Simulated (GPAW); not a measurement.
# Screening of a field by Ta2CS2 MXene monolayer, part 2 of 2

Wanted: the out-of-plane polarisability of Ta2CS2 MXene monolayer.

GPAW 26.7.0; GPAW, PAW setups; layer in a repeated cell with vacuum, relaxation of atoms and in-plane cell (the session's first sound run).

So far. Step 8 (In a field): The dipole is now 0.0386 e Å, against 5.3e-4 in the run without a field.

**9. In a field (continued)**

The electrostatic potential energy of an electron (without an applied field's), less the Fermi level, planar mean oscillates, so the rows of the table below give means over windows of 1.7 Å about each position, cut where the curve ends. Its maxima inside the range that stand out by 2 % of the span (Å: eV): 3.4: 6.13, 9.7: -5.27, 11.4: -9.15, 12.2: -9.30, 13.9: -6.07. Its minima: 9.0: -16.8, 10.6: -21.6, 11.8: -12.3, 13.0: -22.1, 14.6: -17.9.

Table of electrostatic potential energy of an electron (without an applied field's), less the Fermi level, planar mean by z; means over each step:

| z (Å) | electrostatic potential energy of an electron (without an applied field's), less the Fermi level, planar mean (eV) |
| --- | --- |
| 0.85 | 6.05 |
| 2.55 | 6.13 |
| 4.25 | 6.13 |
| 5.95 | 6.12 |
| 7.65 | 4.32 |
| 9.35 | -9.92 |
| 11.05 | -14.9 |
| 12.75 | -15.2 |
| 14.45 | -9.88 |
| 16.15 | 3.63 |
| 17.85 | 4.64 |
| 19.55 | 4.64 |
| 21.25 | 4.64 |
| 22.95 | 4.70 |

The dipole is now 0.0773 e Å, against 5.3e-4 in the run without a field.

**10. Field on**

The input, run.py:

```python
import json
import numpy as np
from ase import Atoms
from gpaw import GPAW, PW
from gpaw.external import ConstantElectricField

slab = Atoms(
    ['S', 'Ta', 'C', 'Ta', 'S'],
    positions=[
        [-0.00000, 1.89863, 9.00000],
        [1.64426, 0.94931, 10.62508],
        [0.00000, 0.00000, 11.81252],
        [-0.00000, 1.89863, 12.99995],
        [1.64426, 0.94931, 14.62504]],
    cell=[[3.28852, -0.0, 0.0], [-1.64426, 2.84794, 0.0], [0.0, 0.0, 23.625]],
    pbc=[True, True, False])

slab.calc = GPAW(mode=PW(500), xc='PBE', kpts={'size': (12, 12, 1), 'gamma': True},
                 occupations={'name': 'fermi-dirac', 'width': 0.05}, nbands='160%',
                 convergence={'density': 1e-05}, maxiter=200,
                 poissonsolver={'dipolelayer': 'xy'},
                 external=ConstantElectricField(0.3, [0, 0, 1]),
                 symmetry={'tolerance': 1e-3}, txt='slab.txt')
result = {}
energy = slab.get_potential_energy()
fermi = slab.calc.get_fermi_level()
v = slab.calc.get_electrostatic_potential().mean((0, 1)) - fermi
n = slab.calc.get_pseudo_density().mean((0, 1))
L = slab.cell[2, 2]
z = np.arange(len(v)) * L / len(v)
low, high = slab.positions[:, 2].min(), slab.positions[:, 2].max()
below, above = np.interp([low - 6.8, high + 6.8], z, v)
slopes = [np.interp(x, z, np.gradient(v, z)) for x in (low - 6.8, high + 6.8)]
eps = np.array([[slab.calc.get_eigenvalues(k, s) for k in range(len(slab.calc.get_ibz_k_points()))]
                for s in range(slab.calc.get_number_of_spins())]) - fermi
top, bottom = eps[eps < 0].max(), eps[eps > 0].min()
dipole = slab.get_dipole_moment()[2]
print(f'energy {energy:.4f} eV, Fermi level {fermi:.4f} eV, dipole {dipole:.5f} e A')
print(f'potential 6.8 A off the faces, from the Fermi level: lower {below:.4f} eV, upper {above:.4f} eV')
print(f'slope of the potential there: lower {slopes[0]:.5f}, upper {slopes[1]:.5f} eV/A')
print(f'nearest levels on the mesh: {top:.4f} and {bottom:.4f} eV')
print('magnetic moment', round(slab.get_magnetic_moment(), 3))
result.update(energy=energy, fermi=fermi, dipole=dipole, below=below, above=above, slopes=slopes, edges=[top, bottom],
              z=z.tolist(), v=v.tolist(), n=n.tolist(), positions=slab.positions.tolist(),
              forces=slab.get_forces(apply_constraint=False).tolist(), moments=slab.get_magnetic_moments().tolist())
json.dump(result, open('result.json', 'w'))
```

Started as:

```sh
> OMP_NUM_THREADS=1 OPENBLAS_NUM_THREADS=1 python run.py
```

The job ended after 7.5 min (1 thread of Arm Neoverse V1, shared host; peak memory 0.61 GiB).

Electrostatic potential energy of an electron (without an applied field's), less the Fermi level, planar mean against z:

| z (Å) | electrostatic potential energy of an electron (without an applied field's), less the Fermi level, planar mean (eV) |
| --- | --- |
| 0.0 | 5.39 |
| 0.5 | 6.51 |
| 1.0 | 6.51 |
| 1.5 | 6.51 |
| 2.0 | 6.51 |
| 2.5 | 6.51 |
| 3.0 | 6.51 |
| 3.5 | 6.51 |
| 4.0 | 6.51 |
| 4.5 | 6.51 |
| 5.0 | 6.51 |
| 5.5 | 6.51 |
| 6.0 | 6.50 |
| 6.5 | 6.49 |
| 7.0 | 6.42 |
| 7.5 | 6.07 |
| 8.0 | 4.42 |
| 8.5 | -2.85 |
| 9.0 | -16.5 |
| 9.5 | -6.49 |
| 10.0 | -8.52 |
| 10.5 | -20.7 |
| 11.0 | -15.6 |
| 11.5 | -9.46 |
| 12.0 | -10.8 |
| 12.5 | -13.1 |
| 13.0 | -22.2 |
| 13.5 | -12.5 |
| 14.0 | -6.46 |
| 14.5 | -16.9 |
| 15.0 | -8.40 |
| 15.5 | 1.41 |
| 16.0 | 3.70 |
| 16.5 | 4.16 |
| 17.0 | 4.25 |
| 17.5 | 4.27 |
| 18.0 | 4.27 |
| 18.5 | 4.27 |
| 19.0 | 4.27 |
| 19.5 | 4.27 |
| 20.0 | 4.27 |
| 20.5 | 4.27 |
| 21.0 | 4.27 |
| 21.5 | 4.27 |
| 22.0 | 4.27 |
| 22.5 | 4.27 |
| 23.0 | 4.27 |
| 23.5 | 4.98 |

The dipole is now 0.116 e Å, against 5.3e-4 in the run without a field.

**11. The series**

The members are put on one axis.

This step: induced dipole against applied field (GPAW 26.7.0).

Table of dipole along the normal by field:

| field (V/Å) | dipole along the normal (e·Å) |
| --- | --- |
| -0.200 | -0.0773 |
| -0.100 | -0.0386 |
| -0.050 | -0.0193 |
| 0.000 | 5.3e-4 |
| 0.050 | 0.0193 |
| 0.100 | 0.0386 |
| 0.200 | 0.0773 |
| 0.300 | 0.116 |

**12. A changed run**

One more run, with changed settings.

This step: GPAW, PAW setups; slab in vacuum (GPAW 26.7.0).

run.py: that of step 10 with these lines changed.

```diff
@@ -4,3 +4,2 @@
 from gpaw import GPAW, PW
-from gpaw.external import ConstantElectricField
 
@@ -15,3 +14,3 @@
     cell=[[3.28852, -0.0, 0.0], [-1.64426, 2.84794, 0.0], [0.0, 0.0, 23.625]],
-    pbc=[True, True, False])
+    pbc=[True, True, True])
 
@@ -19,5 +18,4 @@
                  occupations={'name': 'fermi-dirac', 'width': 0.05}, nbands='160%',
-                 convergence={'density': 1e-05}, maxiter=200,
+                 convergence={'density': 1e-05}, maxiter=50,
                  poissonsolver={'dipolelayer': 'xy'},
-                 external=ConstantElectricField(0.3, [0, 0, 1]),
                  symmetry={'tolerance': 1e-3}, txt='slab.txt')
```

It took 0.98 s on 1 thread; peak memory 0.15 GiB.

The input was rejected at the start.

The fault put into the input: a dipole layer in a cell that repeats along the normal (pbc_z = true).

**13. Summary of results**

```yaml
work_function_upper_and_lower_face: 5.379 and 5.390 eV
dipole_along_the_normal: 5.3e-4 e Å
induced_dipole_per_field: 0.386 e Å per V/Å
out_of_plane_polarisability_per_area_alpha_eps_0_a: 7.46 Å
```

**Reading.** The field induces 0.386 e Å per V/Å, a polarisable thickness α/(ε0 A) of 7.46 Å beside 5.63 Å between the outermost nuclei. A perfect conductor would give the distance between its two image planes; a dielectric of thickness t gives t(1 - 1/ε). The induced dipole is linear in the field over this range. The small printed dipole stands for a step of -10 meV from the lower to the upper face, and the probes find -11 meV; values this small are near the numerical noise of both. The layer's cell and atoms come from the relaxation; spin-orbit coupling and temperature are left out.

[Logs are printed without paths, hosts, clocks, repeated set-up lines and the standing remarks that a program may print on its own settings, such as how far it seeks lower states.]

[Hosts, paths, dates, database ids (printed as entryN), source tags and the programs' standing remarks are cut or masked in the printed files.]
